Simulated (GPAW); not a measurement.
Entries from a set of simulations; values are calculated unless marked as measured.

**1T-SnBr2 monolayer: work function by functional and basis**

The cell holds 3 atoms: 2 Br and 1 Sn. Its edges and angles: a = 4.395 Å, b = 4.395 Å, c = 21.315 Å, α = 90.0°, β = 90.0°, γ = 120.0°. Vacuum lies along c.

```yaml
method: GPAW, PAW setups; slab in vacuum (and 2 further levels or steps)
program: GPAW 26.7.0
settings_of_one_run: mode pw, cutoff 400 eV, PBE, k mesh (9, 9), fermi-dirac smearing, smearing width 0.05 eV, nbands 200, dipole on, probe 6.8 Å, vac 9 Å
cost: 10 runs, 22 min in all on 1 thread of Arm Neoverse V1, shared host (the runs of this entry)
notes: Work functions of a gapped slab move with the place of the Fermi level in the gap; over the runs without a planted fault the highest filled level on the mesh lies 6.23 (lcao) to 6.91 eV (vdW-DF2) under the upper vacuum level. The layer’s cell and atoms come from the relaxation; spin-orbit coupling and temperature are left out.
work_function_upper_and_lower_face_fermi_level_placed_in_the_gap_by_the_smearing: 5.345 and 5.340 eV
ionisation_energy_from_the_upper_face_highest_filled_level_on_the_mesh: 6.51 eV
electron_affinity_from_the_upper_face_lowest_empty_kohn_sham_level_on_the_mesh: 4.35 eV
dipole_along_the_normal: -6.5e-4 e Å
```

With plane waves and PBE the ionisation energy from the upper face is 6.51 eV and the Kohn-Sham electron affinity 4.35 eV. The levels nearest the Fermi level on the mesh lie 2.16 eV apart, so the slab is gapped there: the smearing puts the Fermi level inside the gap, and from either face the ionisation energy is the work function plus 1.2 eV. Both are Kohn-Sham levels on the mesh, and semilocal gaps are too small, so the affinity tends to come out too large and the ionisation energy too small.

[Logs are printed without paths, hosts, clocks, repeated set-up lines and the standing remarks that a program may print on its own settings, such as how far it seeks lower states.]

[Hosts, paths, dates, database ids (printed as entryN), source tags and the programs' standing remarks are cut or masked in the printed files.]
